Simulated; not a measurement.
# Al(111) + 1 ML N (top) / vacuum / Al(111): current against voltage, part 2 of 2

How does Al(111) + 1 ML N (top) / vacuum / Al(111) conduct as the bias rises, and where does the voltage fall?

unnamed code; plane-wave DFT, PBE, PAW files; relaxation of a short slab with its outermost layers held (the session's first sound run).

So far. Step 2 (Relaxing the junction's middle): The largest force component on a free atom ends at 0.012 eV/Å, under the tolerance of 0.03, after 5 steps.

### Step 3. The bias sweep

Bulk layers are now laid under and over the relaxed middle, so that the leads repeat exactly. The density is solved on a 8×8 mesh with one point along the slab's normal, since vacuum closes the cell; the transmission takes a finer 18×18 mesh, because tunnelling weighs small parts of the zone. The current is taken at 300 K, and the energy step of 0.036 eV resolves that Fermi function; the density is filled with the wider smearing of 0.1 eV, which the coarser mesh needs. The outer part of each lead acts as a reservoir. Both signs of the bias are run because the two electrodes differ.

n

This step: plane-wave DFT, PBE, PAW files; density and current solved under bias between two reservoirs (Landauer), middle relaxed in a short slab, bulk layers laid on.

System of this step: Al(111) + 1 ML N (top) / vacuum / Al(111). The cell holds 28 atoms: 27 Al and 1 N. Cell: a = 2.862 Å, b = 2.862 Å, c = 79.058 Å, α = 90.0°, β = 90.0°, γ = 120.0°. It derives from Al. Regions: left lead, 15 atoms (14 Al and 1 N); right lead, 13 atoms (13 Al). Vacuum lies along c.

input.yaml reads:

```yaml
crystal:
  lattice:
    - [2.862347037, 0.0, 0.0]
    - [-1.4311735185, 2.4788652485, 0.0]
    - [0.0, 0.0, 79.0576455541]
  atoms:
    - { symbol: Al, position: [0.6666666667, 0.3333333333, 0.088542986] }
    - { symbol: Al, position: [0.0, 0.0, 0.1181049158] }
    - { symbol: Al, position: [0.3333333333, 0.6666666667, 0.1476668456] }
    - { symbol: Al, position: [0.6666666667, 0.3333333333, 0.1772287754] }
    - { symbol: Al, position: [0.0, 0.0, 0.2067907052] }
    - { symbol: Al, position: [0.3333333333, 0.6666666667, 0.236352635] }
    - { symbol: Al, position: [0.6666666667, 0.3333333333, 0.2659145648] }
    - { symbol: Al, position: [0.0, 0.0, 0.2954764947] }
    - { symbol: Al, position: [0.3333333333, 0.6666666667, 0.3250384245] }
    - { symbol: Al, position: [0.6666666667, 0.3333333333, 0.3546003543] }
    - { symbol: Al, position: [0.0, 0.0, 0.3841622841] }
    - { symbol: Al, position: [0.3333333333, 0.6666666667, 0.4137242139] }
    - { symbol: Al, position: [0.6666666667, 0.3333333333, 0.4439053432] }
    - { symbol: Al, position: [0.0, 0.0, 0.47308767] }
    - { symbol: "N", position: [0.0, 0.0, 0.4962919101] }
    - { symbol: Al, position: [0.0, 0.0, 0.5557026013] }
    - { symbol: Al, position: [0.3333333333, 0.6666666667, 0.5862757861] }
    - { symbol: Al, position: [0.6666666667, 0.3333333333, 0.6158377159] }
    - { symbol: Al, position: [0.0, 0.0, 0.6453996457] }
    - { symbol: Al, position: [0.3333333333, 0.6666666667, 0.6749615755] }
    - { symbol: Al, position: [0.6666666667, 0.3333333333, 0.7045235053] }
    - { symbol: Al, position: [0.0, 0.0, 0.7340854352] }
    - { symbol: Al, position: [0.3333333333, 0.6666666667, 0.763647365] }
    - { symbol: Al, position: [0.6666666667, 0.3333333333, 0.7932092948] }
    - { symbol: Al, position: [0.0, 0.0, 0.8227712246] }
    - { symbol: Al, position: [0.3333333333, 0.6666666667, 0.8523331544] }
    - { symbol: Al, position: [0.6666666667, 0.3333333333, 0.8818950842] }
    - { symbol: Al, position: [0.0, 0.0, 0.911457014] }
kpoints:
  mp_grid: { grid: [8, 8, 1] }
hamiltonian:
  xc: pbe
scf:
  occupations: { method: fermi_dirac, width: 0.1 }
  max_iter: 80
output:
  current_voltage:
    leads: [[4, 5], [22, 23]]
    bias: [0.5, -0.5, 1.0, -1.0]
    kmesh: [18, 18]
    de: 0.036
    electrode_ends: [14, 15]
  write_potential: true
  write_density: true
  volumetric_format: npy
  elf: true
```

On the command line:

```console
$ dft run input.yaml --threads 8 --pin off --max-ram 14336MiB --backend cpu --events-out ev --progress --plain --runs-dir out
```

Numbers of over 12 decimals in the logs are rounded to 6 here.

Output:

```text
[...]
Crystal: 28 atoms, lattice volume = 560.943 Å³
Basis set: ecut = 420 eV, 11029 PW (Γ)
Bands: 71, of which v1, the nominal top of the filled ones, is band 43 counted from 1 (42 counted from 0)
Symmetry: 6 space group operations
[...]
k-points: 10 of 64 (time reversal used)
[...]
SCF iter   1: F=—  HF=-14902.201411 eV  |F-HF|=—  |Δ(HF+E_count)|=         —  Δρ=5.13e-2  dr2=5.08e3  ethr=1.77e-3  ⟨swp⟩=13.1  Hψ=4817  notcnv=0  defer=30
[...]
SCF iter  11: F=-14891.794258 eV  HF=-14891.794258 eV  |F-HF|=1.51e-8  |Δ(HF+E_count)|=   8.86e-9  Δρ=1.02e-6  dr2=1.78e-8  ethr=1.16e-10  ⟨swp⟩=59.0  Hψ=5719  notcnv=0
SCF 1 converged in 11 iterations: F = -14891.794258 eV  dr2 = 1.78e-8
[...]
bias +0 V, iteration  1: dr2 1.66e-1 eV, mean Fermi level 5.5236 eV
bias +0 V, iteration  2: dr2 1.51e-3 eV, mean Fermi level 5.5249 eV
bias +0 V, iteration  3: dr2 5.41e-5 eV, mean Fermi level 5.5251 eV
bias +0 V, iteration  4: dr2 1.47e-5 eV, mean Fermi level 5.5251 eV
bias +0 V, iteration  5: dr2 5.04e-7 eV, mean Fermi level 5.5251 eV
bias +0 V, iteration  6: dr2 1.08e-8 eV, mean Fermi level 5.5251 eV
bias +0.5 V, iteration  1: dr2 2.07e2 eV, mean Fermi level 5.4876 eV
bias +0.5 V, iteration  2: dr2 4.78e0 eV, mean Fermi level 5.5123 eV
bias +0.5 V, iteration  3: dr2 1.19e-2 eV, mean Fermi level 5.5153 eV
bias +0.5 V, iteration  4: dr2 3.33e-4 eV, mean Fermi level 5.5154 eV
bias +0.5 V, iteration  5: dr2 2.34e-5 eV, mean Fermi level 5.5152 eV
bias +0.5 V, iteration  6: dr2 8.24e-6 eV, mean Fermi level 5.5150 eV
bias +0.5 V, iteration  7: dr2 1.26e-6 eV, mean Fermi level 5.5150 eV
bias +0.5 V, iteration  8: dr2 5.29e-8 eV, mean Fermi level 5.5151 eV
bias -0.5 V, iteration  1: dr2 1.18e-3 eV, mean Fermi level 5.5348 eV
bias -0.5 V, iteration  2: dr2 3.37e-5 eV, mean Fermi level 5.5367 eV
bias -0.5 V, iteration  3: dr2 2.20e-6 eV, mean Fermi level 5.5367 eV
bias -0.5 V, iteration  4: dr2 6.67e-7 eV, mean Fermi level 5.5368 eV
bias -0.5 V, iteration  5: dr2 7.09e-8 eV, mean Fermi level 5.5369 eV
bias +1 V, iteration  1: dr2 7.83e-3 eV, mean Fermi level 5.5009 eV
bias +1 V, iteration  2: dr2 3.13e-4 eV, mean Fermi level 5.5027 eV
bias +1 V, iteration  3: dr2 1.37e-4 eV, mean Fermi level 5.5036 eV
bias +1 V, iteration  4: dr2 1.47e-6 eV, mean Fermi level 5.5038 eV
bias +1 V, iteration  5: dr2 6.08e-7 eV, mean Fermi level 5.5040 eV
bias +1 V, iteration  6: dr2 4.40e-8 eV, mean Fermi level 5.5040 eV
bias -1 V, iteration  1: dr2 9.95e-3 eV, mean Fermi level 5.5455 eV
bias -1 V, iteration  2: dr2 2.89e-4 eV, mean Fermi level 5.5470 eV
bias -1 V, iteration  3: dr2 2.49e-5 eV, mean Fermi level 5.5475 eV
bias -1 V, iteration  4: dr2 1.81e-6 eV, mean Fermi level 5.5476 eV
bias -1 V, iteration  5: dr2 5.49e-7 eV, mean Fermi level 5.5477 eV
bias -1 V, iteration  6: dr2 4.09e-8 eV, mean Fermi level 5.5477 eV
transmission: 164 of 1554 steps passed
transmission: 316 of 1554 steps passed
[...]
transmission: 1554 of 1554 steps passed
[...]
SCF converged after 11 iterations
Free energy (F): -14891.794258 eV
[...]
Internal energy: -14891.394607 eV  (E = F + TS)
E sigma→0 (E₀):  -14891.594432 eV
Entropy (-TS):   -0.399650 eV (-14.273 meV/atom)
Fermi energy:    5.521457 eV
[...]
--- Band table (eV; the first three rows and the last of 10) ---
  k-point 0: bands = [... 39 lower, 6.7820, 6.7820, 6.7950, 7.0865, 7.8980, 8.1229, 8.8785, 9.0236, ... 24 higher]
  k-point 1: bands = [... 39 lower, 6.4844, 6.6527, 7.1272, 7.4383, 8.2219, 8.4526, 9.2029, 9.3552, ... 24 higher]
  k-point 2: bands = [... 39 lower, 6.8098, 7.0398, 7.3940, 7.4964, 7.7542, 7.8369, 7.9662, 8.0091, ... 24 higher]
  k-point 9: bands = [... 39 lower, 4.2568, 4.3329, 4.3902, 4.4166, 4.5123, 4.5707, 4.5742, 4.6259, ... 24 higher]
--- Current–voltage curve ---
  leads      : [4, 5] from 7.00 to 32.71 and [22, 23] from 46.35 to 72.06 Å, reservoirs outside 23.36 and 55.70
  electrodes : end at 39.24 and 43.93 Å
  density    : 118 bands, filled at a thermal energy of 1.000e-1 eV; current at 300 K
  bias (V)   current (A)   every other point   every other energy   edges, levels   drop (V)   electrons moved   misfit (meV)   iterations
        +0      0.0000e0            0.0000e0             0.0000e0        0.0000e0     +0.000            0.00e0           21.4   6
      +0.5     3.0326e-7           2.9090e-7            3.0334e-7      2.1188e-11     +0.496           7.18e-3           18.8   8
      -0.5    -2.0572e-7          -2.4247e-7           -2.0328e-7      1.9557e-10     -0.497          -7.24e-3           21.5   5
        +1     8.0843e-7           8.1283e-7            8.0829e-7      3.5268e-10     +0.992           1.43e-2           17.5   6
        -1    -3.1278e-7          -3.1493e-7           -3.1264e-7      2.8833e-10     -0.995          -1.45e-2           21.7   6
  At 0 V the conductance is 4.7871e-7 S, 6.7469e12 S/m².
```

Elapsed: 3.4 min, on 8 threads of Arm Neoverse V1, shared host; peak memory 2.8 GiB.

Numbers from this step:

```yaml
free_energy: -14891.7943 eV
energy_at_zero_smearing: -14891.5944 eV
fermi_energy: 5.521 eV
conductance_at_0_v: 6.75e12 S/m²
conductance_at_0_v_per_cell: 0.006178 G₀
current_at_0p5_v: 3.03e-7 A
voltage_drop_at_0p5_v: 0.4963 V
current_at_minus_0p5_v: -2.06e-7 A
voltage_drop_at_minus_0p5_v: -0.4974 V
current_at_1_v: 8.08e-7 A
voltage_drop_at_1_v: 0.9917 V
current_at_minus_1_v: -3.13e-7 A
voltage_drop_at_minus_1_v: -0.9955 V
cell_area: 7.095 Å²
i_v_at_the_lowest_positive_bias_per_cell: 0.007828 G₀
```

Cell area 7.095 Å². Table of current through one cell, I by bias:

| bias (V) | current through one cell, I (μA) |
| --- | --- |
| -1.000 | -0.313 |
| -0.500 | -0.206 |
| 0.000 | 0 |
| 0.500 | 0.303 |
| 1.000 | 0.808 |

Curves for up to five of the biases; the window between the two Fermi levels is ±V/2. Transmission per spin, zone mean against energy, zero at the mean Fermi level; read off at these points:

| energy (eV) | 0 V | 0.5 V | -0.5 V | 1 V | -1 V |
| --- | --- | --- | --- | --- | --- |
| -0.792 | - | - | - | 0.0267 | 0.00519 |
| -0.684 | - | - | - | 0.0168 | 0.00495 |
| -0.576 | - | - | - | 0.0166 | 0.00513 |
| -0.468 | - | 0.0101 | 0.00588 | 0.0142 | 0.00489 |
| -0.324 | - | 0.00950 | 0.00601 | 0.0120 | 0.00434 |
| -0.216 | 0.00633 | 0.00870 | 0.00887 | 0.0114 | 0.00443 |
| -0.108 | 0.00634 | 0.00835 | 0.00503 | 0.0114 | 0.00372 |
| 0.000 | 0.00608 | 0.00728 | 0.00477 | 0.0102 | 0.00389 |
| 0.108 | 0.00556 | 0.00700 | 0.00414 | 0.00870 | 0.00388 |
| 0.144 | 0.00618 | 0.00703 | 0.00403 | 0.00848 | 0.00385 |
| 0.216 | 0.00764 | 0.00691 | 0.00396 | 0.00878 | 0.00370 |
| 0.324 | - | 0.00650 | 0.00428 | 0.00809 | 0.00324 |
| 0.468 | - | 0.00769 | 0.00400 | 0.00780 | 0.00332 |
| 0.576 | - | - | - | 0.00721 | 0.00375 |
| 0.684 | - | - | - | 0.00704 | 0.00339 |
| 0.792 | - | - | - | 0.00680 | 0.00374 |

The open channels of the leads at 0 V, zone mean by energy, zero at the Fermi level:

| energy (eV) | channels left | channels right |
| --- | --- | --- |
| -0.288 | 1.28 | 1.28 |
| -0.252 | 1.28 | 1.28 |
| -0.216 | 1.28 | 1.28 |
| -0.180 | 1.28 | 1.28 |
| -0.144 | 1.35 | 1.35 |
| -0.108 | 1.35 | 1.32 |
| -0.072 | 1.32 | 1.32 |
| -0.036 | 1.32 | 1.32 |
| 0.000 | 1.34 | 1.34 |
| 0.036 | 1.37 | 1.37 |
| 0.072 | 1.37 | 1.37 |
| 0.108 | 1.37 | 1.37 |
| 0.144 | 1.37 | 1.37 |
| 0.180 | 1.30 | 1.30 |
| 0.216 | 1.34 | 1.37 |
| 0.252 | 1.37 | 1.37 |
| 0.288 | 1.41 | 1.41 |

The Hartree potential energy less that at 0 V, planar mean by z:

| z (Å) | 0.5 V (eV) | -0.5 V (eV) | 1 V (eV) | -1 V (eV) |
| --- | --- | --- | --- | --- |
| 5 | 0.218 | -0.227 | 0.436 | -0.448 |
| 10 | 0.240 | -0.236 | 0.479 | -0.476 |
| 15 | 0.239 | -0.239 | 0.477 | -0.478 |
| 20 | 0.239 | -0.234 | 0.476 | -0.469 |
| 25 | 0.239 | -0.238 | 0.476 | -0.476 |
| 30 | 0.239 | -0.238 | 0.476 | -0.477 |
| 35 | 0.239 | -0.238 | 0.477 | -0.477 |
| 40 | 0.188 | -0.186 | 0.374 | -0.372 |
| 45 | -0.260 | 0.262 | -0.520 | 0.524 |
| 50 | -0.259 | 0.261 | -0.518 | 0.522 |
| 55 | -0.258 | 0.261 | -0.516 | 0.521 |
| 60 | -0.258 | 0.262 | -0.517 | 0.522 |
| 65 | -0.261 | 0.262 | -0.522 | 0.523 |
| 70 | -0.258 | 0.262 | -0.518 | 0.523 |
| 75 | -0.213 | 0.200 | -0.416 | 0.400 |

ELF in the ca plane at fractional y = 1.000, with atoms of Al and N within 0.2 Å of it. It is the smooth field of the valence electrons, not physical close to the nuclei.

Ten even steps from '0' (0.00) to '9' (0.92), each cell a mean:
```
10266666432346666510038956997200146512136666
22566666543456666652137878985100136763356666
66655666655566655666433445531000025787655566
66555555666665555566532111100000024677654555
66555556666665555566532223210000025787654555
44555666654566665664345677763000135776555566
00366666533356666630038978996200146631136666
21166665422246666511139945997200146514226666
```
Columns run along c (16.0 Å, from fractional 0.38 to 0.59 of the cell), rows up along a (2.9 Å). Atoms in or near the plane, at fractional coordinates: Al at (0.38, 0.00), Al at (0.47, 0.00), N at (0.50, 0.00), Al at (0.56, 0.00).

Valence density in the ca plane at fractional y = 1.000, with atoms of Al and N within 0.2 Å of it. It is the smooth field of the valence electrons, not physical close to the nuclei.

Values in e/Å³, 5 rows by 16 columns, each cell a mean:
```
0.1 0.2 0.2 0.1 0.2 0.2 0.2 0.1 1.3 1.6 0.1 0.0 0.1 0.1 0.2 0.2
0.2 0.2 0.2 0.2 0.2 0.2 0.2 0.2 0.3 0.2 0.0 0.0 0.1 0.2 0.2 0.2
0.2 0.2 0.2 0.2 0.2 0.2 0.2 0.2 0.1 0.1 0.0 0.0 0.1 0.2 0.2 0.2
0.2 0.2 0.2 0.2 0.2 0.2 0.2 0.2 0.5 0.5 0.0 0.0 0.1 0.2 0.2 0.2
0.1 0.2 0.2 0.1 0.2 0.2 0.2 0.1 1.8 2.2 0.1 0.0 0.1 0.1 0.2 0.2
```
Columns run along c (16.0 Å, from fractional 0.38 to 0.59 of the cell), rows up along a (2.9 Å). Atoms in or near the plane, at fractional coordinates: Al at (0.38, 0.00), Al at (0.47, 0.00), N at (0.50, 0.00), Al at (0.56, 0.00).

Electrostatic potential energy in the ca plane at fractional y = 1.000, with atoms of Al and N within 0.2 Å of it. With pseudopotentials it is smooth inside the atoms' cores, unlike the true potential.

Values in eV, 5 rows by 16 columns, each cell a mean:
```
-8  1  5  7  6  5 -5 -7 -7 -6 12 11  3 -8 -6  6
-3  4 -2  4  0  0  2 -2  7 10 12 11  7 -3  2  2
 4  5 -7  2 -3 -3  5  4 10 12 12 11  8  4  6 -1
-8  4  1  5  3  2 -1 -7  3  5 12 11  6 -8 -1  3
-5  1  6  7  7  6 -5 -4 -9 -8 12 11  2 -6 -6  6
```
Columns run along c (16.0 Å, from fractional 0.38 to 0.59 of the cell; values clipped at the 3rd and 97th percentile), rows up along a (2.9 Å). Atoms in or near the plane, at fractional coordinates: Al at (0.38, 0.00), Al at (0.47, 0.00), N at (0.50, 0.00), Al at (0.56, 0.00).

The biased cycles converged, and the potential of a lead differs from one period to the next by at most 22 meV, within some hundredths of an eV as wanted.

By hand: at 1 V the transmission averages 0.0102 per spin between −V/2 and V/2, so I ≈ G0 T V = 7.748×10⁻⁵ S × 0.0102 × 1 V = 7.9e-7 A, against 8.1e-7 A from the program's sum.

### Step 4. Slope of the curve

f

This step: plane-wave DFT, PBE, PAW files; density and current solved under bias between two reservoirs (Landauer), differences of the sweep.

The dI/dV by differences by bias:

| bias (V) | dI/dV by differences (G0 a cell) |
| --- | --- |
| -0.750 | 0.00276 |
| -0.250 | 0.00531 |
| 0.250 | 0.00783 |
| 0.750 | 0.0130 |

Rectification, by row:

| \|V\| (V) | I(+V) / \|I(-V)\| |
| --- | --- |
| 0.5 | 1.474 |
| 1 | 2.585 |

### Step 5. Summary of results

```json
{
  "conductance at 0 V": "6.7e12 S/m²",
  "current density at -1 V": "-4.41e12 A/m²",
  "current density at -0.5 V": "-2.90e12 A/m²",
  "current density at 0.5 V": "4.27e12 A/m²",
  "current density at 1 V": "1.14e13 A/m²",
  "voltage drop at 1 V": "0.992 V"
}
```

**Reading.** The junction passes 1.1e13 A/m² at 1 V and has a conductance of 6.7e12 S/m² at 0 V. With 0.0062 G0 per surface cell the junction is in the tunnelling regime. 99.2 % of the bias falls between the cuts in the two leads at 1 V, the rest at the reservoirs. From 0.5 to 1 V in size, I/V changes by a factor of 1.3 on the positive branch (superlinear) and 0.76 on the negative one (sublinear). The conductance at 0 V is 0.79 times I/V at 0.5 V: the 0 V transmission averaged over ±0.25 eV is 0.0062; the step from there to 0.0078 is the change of the transmission under bias. At ±1 V the current is 2.6 times larger when the lower lead has the higher Fermi level, and the half mesh gives the same sense (2.6). On every other k-point the current differs by up to 18 % (at -0.5 V), so the mesh isn't converged. After relaxation the N layer stands 1.8 Å over the lower face and 4.7 Å under the upper one. A full monolayer in a 1×1 cell is an idealisation; many of these adsorbates order at lower coverage.

[Logs are printed without paths, hosts, clocks, repeated set-up lines and the standing remarks that a program may print on its own settings, such as how far it seeks lower states.]

[Hosts, paths, dates, database ids (printed as entryN), source tags and the programs' standing remarks are cut or masked in the printed files.]
